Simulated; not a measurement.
Records of electronic-structure calculations.

```
! title: H3Pt: relaxing a made-up structure
! method: DFT, PBEsol, plane-wave PAW, files of the set soft_1, scalar-relativistic, no spin, cell and ions relaxed at zero pressure; PAW set soft_1 (and 1 further level or step)
! program: unnamed code
! settings of one run: cutoff 420 eV, 10×10×10 k-mesh, Fermi-Dirac occupations, smearing width 0.05 eV, PAW set soft 1
! cost: 2 runs, 4 s in all on 4 threads of Arm Neoverse V1, shared host (the runs of this entry)
! notes: Bands cross the Fermi level, so it is a metal or semimetal at this level. The electron count is odd, which forces that without spin polarisation or a larger cell. Spin-orbit coupling is left out, which can matter for elements this heavy. The runs have no spin, and magnetism wasn’t tested.
! space group, relaxed: Pm-3m
! conventional cell: a = 2.932, b = 2.932, c = 2.932 Å; α = 90.0°, β = 90.0°, γ = 90.0°
! volume per atom: 6.30 Å³ (guess 4.84)
CELL_PARAMETERS angstrom
2.93162 0.00000 0.00000
0.00000 2.93162 0.00000
0.00000 0.00000 2.93162
ATOMIC_POSITIONS crystal
Pt 0.00000 0.00000 0.00000
H 0.50000 0.50000 0.00000
H 0.50000 0.00000 0.50000
H 0.00000 0.50000 0.50000
```

[Logs are printed without paths, hosts, clocks, repeated set-up lines and the standing remarks that a program may print on its own settings, such as how far it seeks lower states.]

[Hosts, paths, dates, database ids (printed as entryN), source tags and the programs' standing remarks are cut or masked in the printed files.]
